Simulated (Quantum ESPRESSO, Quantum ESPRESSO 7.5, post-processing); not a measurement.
# hBN, 2 layers, AA' stacking, stepped through biaxial strain

Wanted: a table for hBN, 2 layers, AA' stacking against biaxial strain, and what can be fitted to it.

Program: Quantum ESPRESSO 7.5. Level of theory: plane-wave DFT, PBE, GBRV ultrasoft pseudopotentials (geometry by pw.x at PBE-D3(BJ), GBRV ultrasoft). Results are calculated unless marked as measured.

Report form: the programs' logs are mostly left out.

### 1. The structure

The cell holds 4 atoms: 2 N and 2 B. Cell: a = 2.512 Å, b = 2.512 Å, c = 18.200 Å, α = 90.0°, β = 90.0°, γ = 120.0°. It derives from BN. Vacuum lies along c.

Set-up: Cell and atoms are first relaxed with a D3(BJ) correction; each strained cell is then held and the atoms relax in it. A periodic run with 15 Å of vacuum in the starting cell gives the vacuum levels, and bands follow along a path.

Members -2, -1, 0, 1 and 2 took the same steps and show in the table alone.

### 2. Variable-cell relaxation of the reference

What the set-up leaves free in this member is relaxed.

The input, ref.relax.in:

```
&control
  prefix = 'ref.relax'
  outdir = './out'
  pseudo_dir = './pseudo'
  nstep = 80
  forc_conv_thr = 0.0004
  calculation = 'vc-relax'
  etot_conv_thr = 1e-06
/
&system
  ibrav = 0
  nat = 4
  ntyp = 2
  ecutwfc = 50
  ecutrho = 250
  vdw_corr = 'grimme-d3'
  dftd3_version = 4
  occupations = 'smearing'
  smearing = 'fd'
  degauss = 0.004
/
&electrons
  conv_thr = 1e-09
  mixing_beta = 0.4
  electron_maxstep = 120
  mixing_mode = 'plain'
/
&ions
/
&cell
  cell_dofree = '2Dxy'
  press_conv_thr = 0.3
/
ATOMIC_SPECIES
  N   14.0070  n_pbe_v1.2.uspp.F.UPF
  B   10.8100  b_pbe_v1.4.uspp.F.UPF
CELL_PARAMETERS angstrom
  2.51200000000000 0.00000000000000 0.00000000000000
  -1.25600000000000 2.17545581430651 0.00000000000000
  0.00000000000000 0.00000000000000 18.20000000000000
ATOMIC_POSITIONS crystal
  N   0.666666666700 0.333333333300 0.412087912088
  B   0.333333333300 0.666666666700 0.412087912088
  N   0.333333333300 0.666666666700 0.587912087912
  B   0.666666666700 0.333333333300 0.587912087912
K_POINTS automatic
  12 12 1 0 0 0
```

Launch:

```console
OMP_NUM_THREADS=1 mpirun -n 4 pw.x -nk 4 -in ref.relax.in > ref.relax.out
```

The job ended after 2.1 min (4 MPI ranks of Intel Xeon at 2.70GHz, shared host; peak memory 0.37 GiB; 8.3 min of CPU time).

Relaxation path:

| step | energy less that of the first step (eV) | largest force (eV/Å) | volume (Å³) |
| --- | --- | --- | --- |
| 1 | 0.0000 | 0.0631 | 99.46 |
| 2 | -0.0011 | 0.0427 | 99.18 |
| 3 | -0.0013 | 0.0298 | 99.02 |
| 4 | -0.0014 | 0.0328 | 98.99 |
| 5 | -0.0015 | 0.0346 | 98.97 |
| 6 | -0.0017 | 0.0360 | 98.96 |
| 7 | -0.0020 | 0.0370 | 98.94 |
| 8 | -0.0023 | 0.0372 | 98.93 |
| 9 | -0.0029 | 0.0364 | 98.92 |
| 10 | -0.0036 | 0.0337 | 98.92 |
| 11 | -0.0045 | 0.0281 | 98.93 |
| 12 | -0.0053 | 0.0182 | 98.96 |
| 13 | -0.0056 | 0.0061 | 99.01 |
| 14 | -0.0057 | 0.0029 | 99.03 |
| 15 | -0.0057 | 0.0017 | 99.04 |
| 16 | -0.0054 | 0.0016 | 99.04 |

| cell as run | before | after | change |
| --- | --- | --- | --- |
| a (Å) | 2.512 | 2.507 | -0.2 % |
| b (Å) | 2.512 | 2.507 | -0.2 % |

The atoms that moved most (Å, along periodic axes as changes of fractional coordinates times the final cell, across vacuum about the mean position):

| atom | dx | dy | dz | length |
| --- | --- | --- | --- | --- |
| N1 | 0.000 | 0.000 | -0.086 | 0.086 |
| N3 | 0.000 | 0.000 | 0.086 | 0.086 |
| B4 | 0.000 | 0.000 | 0.085 | 0.085 |
| B2 | 0.000 | 0.000 | -0.085 | 0.085 |

The relaxed structure:

```xyz
4
Lattice="2.5067 0.0000 0.0000 -1.2533 2.1709 0.0000 0.0000 0.0000 18.2000" Properties=species:S:1:pos:R:3
N     1.2533    0.7236    7.4138
B     0.0000    1.4472    7.4155
N     0.0000    1.4472   10.7862
B     1.2533    0.7236   10.7845
```

 The last row is no step: it is a fresh SCF in the final cell with a new plane-wave basis, +0 meV from the row before.

Read from the output:

```
free energy  : -727.5426 eV
Fermi energy : -0.1144 eV
```

### 3. Relaxing the ions, -4 %

The input, m0.relax.in:

```
&control
  prefix = 'm0.relax'
  outdir = './out'
  pseudo_dir = './pseudo'
  nstep = 40
  forc_conv_thr = 0.0003
  calculation = 'relax'
  tstress = .true.
/
&system
  ibrav = 0
  nat = 4
  ntyp = 2
  ecutwfc = 50
  ecutrho = 250
  vdw_corr = 'grimme-d3'
  dftd3_version = 4
  occupations = 'smearing'
  smearing = 'fd'
  degauss = 0.002
/
&electrons
  conv_thr = 1e-09
  mixing_beta = 0.4
  electron_maxstep = 120
  mixing_mode = 'plain'
/
&ions
/
ATOMIC_SPECIES
  N   14.0070  n_pbe_v1.2.uspp.F.UPF
  B   10.8100  b_pbe_v1.4.uspp.F.UPF
CELL_PARAMETERS angstrom
  2.40643020672000 0.00000000000000 0.00000000000000
  -1.20321510336000 2.08402969152000 0.00000000000000
  0.00000000000000 0.00000000000000 18.20000000000000
ATOMIC_POSITIONS crystal
  N   0.666666666700 0.333333333300 0.407353881200
  B   0.333333333300 0.666666666700 0.407442355500
  N   0.333333333300 0.666666666700 0.592646118800
  B   0.666666666700 0.333333333300 0.592557644500
K_POINTS automatic
  12 12 1 0 0 0
```

Launch:

```console
OMP_NUM_THREADS=1 mpirun -n 4 pw.x -nk 4 -in m0.relax.in > m0.relax.out
```

Elapsed: 15 s, on 4 MPI ranks; peak memory 0.36 GiB.

No atom moved by 0.005 Å in the relaxation.

This step gave:

* free energy: -727.1056 eV
* Fermi energy: 0.0975 eV

### 4. Ground state, -4 %

The self-consistent run of this member.

Level of this step: plane-wave DFT, PBE, GBRV ultrasoft pseudopotentials (Quantum ESPRESSO 7.5).

The input, m0.scf.in:

```
&control
  prefix = 'm0.scf'
  outdir = './out'
  pseudo_dir = './pseudo'
  calculation = 'scf'
  tprnfor = .true.
/
&system
  ibrav = 0
  nat = 4
  ntyp = 2
  ecutwfc = 40
  ecutrho = 200
  occupations = 'smearing'
  smearing = 'fd'
  degauss = 0.002
  nbnd = 12
/
&electrons
  conv_thr = 1e-09
  mixing_beta = 0.4
  electron_maxstep = 120
  mixing_mode = 'plain'
/
ATOMIC_SPECIES
  N   14.0070  n_pbe_v1.2.uspp.F.UPF
  B   10.8100  b_pbe_v1.4.uspp.F.UPF
CELL_PARAMETERS angstrom
  2.40643020672000 0.00000000000000 0.00000000000000
  -1.20321510336000 2.08402969152000 0.00000000000000
  0.00000000000000 0.00000000000000 18.20000000000000
ATOMIC_POSITIONS crystal
  N   0.666666724402 0.333333448803 0.407353878782
  B   0.333333506538 0.666667013077 0.407442348147
  N   0.333333506538 0.666667013077 0.592646121218
  B   0.666666724402 0.333333448803 0.592557638631
K_POINTS automatic
  12 12 1 0 0 0
```

Launch:

```console
OMP_NUM_THREADS=1 mpirun -n 4 pw.x -nk 4 -in m0.scf.in > m0.scf.out
```

Run time: 8.6 s. Hardware: 4 MPI ranks; peak memory 0.28 GiB; 31 s of CPU time.

Numbers from this step:

- free energy: -726.6508 eV
- Fermi energy: 0.5506 eV
- valence top, on the run's zero: -1.610 eV
- conduction bottom, on the run's zero: 3.005 eV
- gap by band count: 4.615 eV

### 5. Electrostatic potential, -4 %

plot_num = 11 writes the bare and Hartree potential, from which vacuum levels or, in a crystal, the mean potential are read.

The input, m0.pot.in:

```
&inputpp
  prefix = 'm0.scf'
  outdir = './out'
  filplot = 'm0.pot.dat'
  plot_num = 11
/
```

Launch:

```console
OMP_NUM_THREADS=1 mpirun -n 4 pp.x -in m0.pot.in > m0.pot.out
```

It took 1.9 s on 4 MPI ranks; peak memory 0.09 GiB; 5.4 s of CPU time.

This step gave:

```
slope of the potential above                                          : -1.87e-5 eV/Å
upper vacuum line continued to the top atoms, over the valence top    : 5.672 eV
slope of the potential below                                          : -2.46e-6 eV/Å
lower vacuum line continued to the bottom atoms, over the valence top : 5.672 eV
vacuum level at the upper face over the valence top of the mesh       : 5.672 eV
vacuum level at the lower face over the valence top of the mesh       : 5.672 eV
```

Electrostatic potential energy of an electron; zero at the highest filled level of the SCF mesh. The potential energy, planar mean by z:

| z (Å) | potential energy, planar mean (eV) |
| --- | --- |
| 0.0 | 5.67 |
| 0.5 | 5.67 |
| 1.0 | 5.67 |
| 1.5 | 5.67 |
| 2.0 | 5.67 |
| 2.5 | 5.67 |
| 3.0 | 5.67 |
| 3.5 | 5.67 |
| 4.0 | 5.67 |
| 4.5 | 5.67 |
| 5.0 | 5.66 |
| 5.5 | 5.58 |
| 6.0 | 5.14 |
| 6.5 | 2.64 |
| 7.0 | -11.3 |
| 7.5 | -26.6 |
| 8.0 | -3.81 |
| 8.5 | 3.92 |
| 9.0 | 5.19 |
| 9.5 | 4.74 |
| 10.0 | 0.923 |
| 10.5 | -18.3 |
| 11.0 | -21.9 |
| 11.5 | -0.335 |
| 12.0 | 4.59 |
| 12.5 | 5.48 |
| 13.0 | 5.64 |
| 13.5 | 5.67 |
| 14.0 | 5.67 |
| 14.5 | 5.67 |
| 15.0 | 5.67 |
| 15.5 | 5.67 |
| 16.0 | 5.67 |
| 16.5 | 5.67 |
| 17.0 | 5.67 |
| 17.5 | 5.67 |
| 18.0 | 5.67 |

### 6. Bands along a path, -4 %

Bands along a path place the edges.

m0.bands.in, as its differences from the input of step 4:

```diff
@@ -1,7 +1,6 @@
 &control
-  prefix = 'm0.scf'
+  prefix = 'm0.bands'
   outdir = './out'
   pseudo_dir = './pseudo'
-  calculation = 'scf'
-  tprnfor = .true.
+  calculation = 'bands'
 /
@@ -16,6 +15,6 @@
   degauss = 0.002
-  nbnd = 12
+  nbnd = 14
 /
 &electrons
-  conv_thr = 1e-09
+  conv_thr = 1e-07
   mixing_beta = 0.4
@@ -36,3 +35,7 @@
   B   0.666666724402 0.333333448803 0.592557638631
-K_POINTS automatic
-  12 12 1 0 0 0
+K_POINTS crystal_b
+4
+  0.0000000000 0.0000000000 0.0000000000 12
+  0.5000000000 0.0000000000 0.0000000000 12
+  0.3333333333 0.3333333333 0.0000000000 12
+  0.0000000000 0.0000000000 0.0000000000 1
```

Launch:

```console
cp -r out/m0.scf.save out/m0.bands.save
cp out/m0.scf.xml out/m0.bands.xml
OMP_NUM_THREADS=1 mpirun -n 4 pw.x -nk 4 -in m0.bands.in > m0.bands.out
```

Run time: 8 s. Hardware: 4 MPI ranks; peak memory 0.25 GiB.

Read from the output:

```
valence top, on the run's zero : -1.591 eV
gap by band count              : 4.595 eV
```

Band numbers count within the set of bands kept for display. Electronic bands along the path, in eV, zero at the highest filled level of the SCF mesh; v1 is the highest filled band, c1 the lowest empty one:

| point | v4 | v3 | v2 | v1 | c1 | c2 | c3 |
| --- | --- | --- | --- | --- | --- | --- | --- |
| Γ | -1.18 | -1.18 | -1.17 | -1.17 | 4.61 | 5.11 | 5.66 |
| halfway | -4.56 | -3.71 | -3.00 | -2.98 | 6.72 | 7.13 | 7.78 |
| M | -4.32 | -4.29 | -1.25 | -0.80 | 4.74 | 5.40 | 10.84 |
| halfway | -5.70 | -5.68 | -0.80 | -0.42 | 4.93 | 5.39 | 12.49 |
| K | -7.27 | -7.27 | 0.00 | 0.00 | 5.04 | 5.04 | 11.85 |
| halfway | -4.07 | -4.02 | -3.98 | -3.18 | 7.43 | 7.71 | 8.45 |
| Γ | -1.18 | -1.18 | -1.17 | -1.17 | 4.61 | 5.11 | 5.66 |

Along this path the valence top lies near K and the conduction bottom at Γ.

### 7. Relaxing the ions, -3 %

Level of this step: plane-wave DFT, PBE-D3(BJ), GBRV ultrasoft pseudopotentials (Quantum ESPRESSO 7.5).

The input, m1.relax.in:

```
&control
  prefix = 'm1.relax'
  outdir = './out'
  pseudo_dir = './pseudo'
  nstep = 40
  forc_conv_thr = 0.0003
  calculation = 'relax'
  tstress = .true.
/
&system
  ibrav = 0
  nat = 4
  ntyp = 2
  ecutwfc = 50
  ecutrho = 250
  vdw_corr = 'grimme-d3'
  dftd3_version = 4
  occupations = 'smearing'
  smearing = 'fd'
  degauss = 0.002
/
&electrons
  conv_thr = 1e-09
  mixing_beta = 0.4
  electron_maxstep = 120
  mixing_mode = 'plain'
/
&ions
/
ATOMIC_SPECIES
  N   14.0070  n_pbe_v1.2.uspp.F.UPF
  B   10.8100  b_pbe_v1.4.uspp.F.UPF
CELL_PARAMETERS angstrom
  2.43149718804000 0.00000000000000 0.00000000000000
  -1.21574859402000 2.10573833414000 0.00000000000000
  0.00000000000000 0.00000000000000 18.20000000000000
ATOMIC_POSITIONS crystal
  N   0.666666666700 0.333333333300 0.407353881200
  B   0.333333333300 0.666666666700 0.407442355500
  N   0.333333333300 0.666666666700 0.592646118800
  B   0.666666666700 0.333333333300 0.592557644500
K_POINTS automatic
  12 12 1 0 0 0
```

Launch:

```console
OMP_NUM_THREADS=1 mpirun -n 4 pw.x -nk 4 -in m1.relax.in > m1.relax.out
```

Elapsed: 14 s, on 4 MPI ranks; peak memory 0.34 GiB; 53 s of CPU time.

The forces lay under the threshold from the start, so no ionic step was taken.

Numbers from this step:

```
free energy  : -727.3025 eV
Fermi energy : 0.3656 eV
```

### 8. SCF with pw.x, -3 %

Level of this step: plane-wave DFT, PBE, GBRV ultrasoft pseudopotentials (Quantum ESPRESSO 7.5).

The input, m1.scf.in:

```
&control
  prefix = 'm1.scf'
  outdir = './out'
  pseudo_dir = './pseudo'
  calculation = 'scf'
  tprnfor = .true.
/
&system
  ibrav = 0
  nat = 4
  ntyp = 2
  ecutwfc = 40
  ecutrho = 200
  occupations = 'smearing'
  smearing = 'fd'
  degauss = 0.002
  nbnd = 12
/
&electrons
  conv_thr = 1e-09
  mixing_beta = 0.4
  electron_maxstep = 120
  mixing_mode = 'plain'
/
ATOMIC_SPECIES
  N   14.0070  n_pbe_v1.2.uspp.F.UPF
  B   10.8100  b_pbe_v1.4.uspp.F.UPF
CELL_PARAMETERS angstrom
  2.43149718804000 0.00000000000000 0.00000000000000
  -1.21574859402000 2.10573833414000 0.00000000000000
  0.00000000000000 0.00000000000000 18.20000000000000
ATOMIC_POSITIONS crystal
  N   0.666666724402 0.333333448803 0.407353889728
  B   0.333333506538 0.666667013077 0.407442358820
  N   0.333333506538 0.666667013077 0.592646136992
  B   0.666666724402 0.333333448803 0.592557654540
K_POINTS automatic
  12 12 1 0 0 0
```

Launch:

```console
OMP_NUM_THREADS=1 mpirun -n 4 pw.x -nk 4 -in m1.scf.in > m1.scf.out
```

Run time: 8.2 s. Hardware: 4 MPI ranks; peak memory 0.3 GiB.

Numbers from this step:

```
free energy                          : -726.8562 eV
Fermi energy                         : 0.3662 eV
valence top, on the run's zero       : -1.714 eV
conduction bottom, on the run's zero : 2.946 eV
gap by band count                    : 4.661 eV
```

### 9. Relaxing the ions, 3 %

Level of this step: plane-wave DFT, PBE-D3(BJ), GBRV ultrasoft pseudopotentials (Quantum ESPRESSO 7.5).

The input, m7.relax.in:

```
&control
  prefix = 'm7.relax'
  outdir = './out'
  pseudo_dir = './pseudo'
  nstep = 40
  forc_conv_thr = 0.0003
  calculation = 'relax'
  tstress = .true.
/
&system
  ibrav = 0
  nat = 4
  ntyp = 2
  ecutwfc = 50
  ecutrho = 250
  vdw_corr = 'grimme-d3'
  dftd3_version = 4
  occupations = 'smearing'
  smearing = 'fd'
  degauss = 0.002
/
&electrons
  conv_thr = 1e-09
  mixing_beta = 0.4
  electron_maxstep = 120
  mixing_mode = 'plain'
/
&ions
/
ATOMIC_SPECIES
  N   14.0070  n_pbe_v1.2.uspp.F.UPF
  B   10.8100  b_pbe_v1.4.uspp.F.UPF
CELL_PARAMETERS angstrom
  2.58189907596000 0.00000000000000 0.00000000000000
  -1.29094953798000 2.23599018986000 0.00000000000000
  0.00000000000000 0.00000000000000 18.20000000000000
ATOMIC_POSITIONS crystal
  N   0.666666666700 0.333333333300 0.407353881200
  B   0.333333333300 0.666666666700 0.407442355500
  N   0.333333333300 0.666666666700 0.592646118800
  B   0.666666666700 0.333333333300 0.592557644500
K_POINTS automatic
  12 12 1 0 0 0
```

Launch:

```console
OMP_NUM_THREADS=1 mpirun -n 4 pw.x -nk 4 -in m7.relax.in > m7.relax.out
```

Elapsed: 14 s, on 4 MPI ranks; peak memory 0.36 GiB.

The forces lay under the threshold from the start, so no ionic step was taken.

This step gave:

* free energy: -727.3444 eV
* Fermi energy: -0.7282 eV

### 10. SCF with pw.x, 3 %

Level of this step: plane-wave DFT, PBE, GBRV ultrasoft pseudopotentials (Quantum ESPRESSO 7.5).

The input, m7.scf.in:

```
&control
  prefix = 'm7.scf'
  outdir = './out'
  pseudo_dir = './pseudo'
  calculation = 'scf'
  tprnfor = .true.
/
&system
  ibrav = 0
  nat = 4
  ntyp = 2
  ecutwfc = 40
  ecutrho = 200
  occupations = 'smearing'
  smearing = 'fd'
  degauss = 0.002
  nbnd = 12
/
&electrons
  conv_thr = 1e-09
  mixing_beta = 0.4
  electron_maxstep = 120
  mixing_mode = 'plain'
/
ATOMIC_SPECIES
  N   14.0070  n_pbe_v1.2.uspp.F.UPF
  B   10.8100  b_pbe_v1.4.uspp.F.UPF
CELL_PARAMETERS angstrom
  2.58189907596000 0.00000000000000 0.00000000000000
  -1.29094953798000 2.23599018986000 0.00000000000000
  0.00000000000000 0.00000000000000 18.20000000000000
ATOMIC_POSITIONS crystal
  N   0.666666724402 0.333333448803 0.407353872671
  B   0.333333506538 0.666667013077 0.407442352365
  N   0.333333506538 0.666667013077 0.592646113143
  B   0.666666724402 0.333333448803 0.592557633448
K_POINTS automatic
  12 12 1 0 0 0
```

Launch:

```console
OMP_NUM_THREADS=1 mpirun -n 4 pw.x -nk 4 -in m7.scf.in > m7.scf.out
```

Elapsed: 9.3 s, on 4 MPI ranks; peak memory 0.3 GiB; 34 s of CPU time.

This step gave:

```
free energy                          : -726.9487 eV
Fermi energy                         : -0.7278 eV
valence top, on the run's zero       : -2.264 eV
conduction bottom, on the run's zero : 2.090 eV
gap by band count                    : 4.354 eV
```

### 11. Relaxation with pw.x, 4 %

Level of this step: plane-wave DFT, PBE-D3(BJ), GBRV ultrasoft pseudopotentials (Quantum ESPRESSO 7.5).

The input, m8.relax.in:

```
&control
  prefix = 'm8.relax'
  outdir = './out'
  pseudo_dir = './pseudo'
  nstep = 40
  forc_conv_thr = 0.0003
  calculation = 'relax'
  tstress = .true.
/
&system
  ibrav = 0
  nat = 4
  ntyp = 2
  ecutwfc = 50
  ecutrho = 250
  vdw_corr = 'grimme-d3'
  dftd3_version = 4
  occupations = 'smearing'
  smearing = 'fd'
  degauss = 0.002
/
&electrons
  conv_thr = 1e-09
  mixing_beta = 0.4
  electron_maxstep = 120
  mixing_mode = 'plain'
/
&ions
/
ATOMIC_SPECIES
  N   14.0070  n_pbe_v1.2.uspp.F.UPF
  B   10.8100  b_pbe_v1.4.uspp.F.UPF
CELL_PARAMETERS angstrom
  2.60696605728000 0.00000000000000 0.00000000000000
  -1.30348302864000 2.25769883248000 0.00000000000000
  0.00000000000000 0.00000000000000 18.20000000000000
ATOMIC_POSITIONS crystal
  N   0.666666666700 0.333333333300 0.407353881200
  B   0.333333333300 0.666666666700 0.407442355500
  N   0.333333333300 0.666666666700 0.592646118800
  B   0.666666666700 0.333333333300 0.592557644500
K_POINTS automatic
  12 12 1 0 0 0
```

Launch:

```console
OMP_NUM_THREADS=1 mpirun -n 4 pw.x -nk 4 -in m8.relax.in > m8.relax.out
```

It took 15 s on 4 MPI ranks; peak memory 0.37 GiB; 56 s of CPU time.

No atom moved by 0.005 Å in the relaxation.

This step gave:

- free energy: -727.1975 eV
- Fermi energy: -0.9102 eV

### 12. Ground state, 4 %

Level of this step: plane-wave DFT, PBE, GBRV ultrasoft pseudopotentials (Quantum ESPRESSO 7.5).

The input, m8.scf.in:

```
&control
  prefix = 'm8.scf'
  outdir = './out'
  pseudo_dir = './pseudo'
  calculation = 'scf'
  tprnfor = .true.
/
&system
  ibrav = 0
  nat = 4
  ntyp = 2
  ecutwfc = 40
  ecutrho = 200
  occupations = 'smearing'
  smearing = 'fd'
  degauss = 0.002
  nbnd = 12
/
&electrons
  conv_thr = 1e-09
  mixing_beta = 0.4
  electron_maxstep = 120
  mixing_mode = 'plain'
/
ATOMIC_SPECIES
  N   14.0070  n_pbe_v1.2.uspp.F.UPF
  B   10.8100  b_pbe_v1.4.uspp.F.UPF
CELL_PARAMETERS angstrom
  2.60696605728000 0.00000000000000 0.00000000000000
  -1.30348302864000 2.25769883248000 0.00000000000000
  0.00000000000000 0.00000000000000 18.20000000000000
ATOMIC_POSITIONS crystal
  N   0.666666724402 0.333333448803 0.407353907835
  B   0.333333506538 0.666667013077 0.407442372798
  N   0.333333506538 0.666667013077 0.592646149461
  B   0.666666724402 0.333333448803 0.592557670174
K_POINTS automatic
  12 12 1 0 0 0
```

Launch:

```console
OMP_NUM_THREADS=1 mpirun -n 4 pw.x -nk 4 -in m8.scf.in > m8.scf.out
```

Elapsed: 10 s, on 4 MPI ranks; peak memory 0.3 GiB; 35 s of CPU time.

Read from the output:

* free energy: -726.8094 eV
* Fermi energy: -0.9098 eV
* valence top, on the run's zero: -2.344 eV
* conduction bottom, on the run's zero: 1.953 eV
* gap by band count: 4.297 eV

### 13. The series side by side

The series in one table, energies over the lowest:

| biaxial strain | energy (eV) | gap along the path (eV) | upper vacuum level over the valence top of the mesh (eV) | lower vacuum level over that top (eV) |
| --- | --- | --- | --- | --- |
| -4 % | 0.4370 | 4.595 | 5.672 | 5.672 |
| -3 % | 0.2401 | 4.64 | 5.724 | 5.724 |
| -2 % | 0.1048 | 4.609 | 5.773 | 5.773 |
| -1 % | 0.0262 | 4.554 | 5.82 | 5.82 |
| 0 % | 0.0000 | 4.497 | 5.863 | 5.863 |
| 1 % | 0.0224 | 4.44 | 5.904 | 5.904 |
| 2 % | 0.0896 | 4.383 | 5.942 | 5.942 |
| 3 % | 0.1982 | 4.325 | 5.978 | 5.978 |
| 4 % | 0.3451 | 4.267 | 6.012 | 6.012 |

### 14. The arithmetic

A parabola through the energies within ±2 % has E = 242.98 eV × ε² -0.342 eV × ε; for the curvature, over A = 5.442 Å² this is 242.98 × 1/5.442 × 16.02 = 715 N/m.

### 15. Summary of results

* C11 + C12: 715 N/m
* gap along the path, at -4 % and at 4 %: 4.60, 4.27 eV
* upper vacuum level over the valence top of the mesh, at -4 % and at 4 %: 5.67, 6.01 eV
* lower vacuum level over that top, at -4 % and at 4 %: 5.67, 6.01 eV

In words: The series holds 9 members; C11 + C12: 715 N/m (PBE, GBRV ultrasoft; energies at PBE-D3(BJ), GBRV ultrasoft). The energy is lowest near zero strain. From -4 % to 4 % the gap along the path goes from 4.60 to 4.27 eV by way of 4.64 at -3 %. From -4 % to 4 % the upper vacuum level over the valence top of the mesh rises from 5.67 to 6.01 eV. From -4 % to 4 % the lower vacuum level over that top rises from 5.67 to 6.01 eV. Semilocal gaps are too small; the 1×1 cell can't ripple over many cells under compression as a free sheet would. No spin-orbit coupling.

[Logs are printed without paths, hosts, clocks, repeated set-up lines and the standing remarks that a program may print on its own settings, such as how far it seeks lower states.]

[Hosts, paths, dates, database ids (printed as entryN), source tags and the programs' standing remarks are cut or masked in the printed files.]

[Maps of the electrostatic potential energy from the unnamed code leave out the sawtooth potential of an applied field or a dipole correction, so their vacuum need not be flat; planar profiles and work functions include it.]
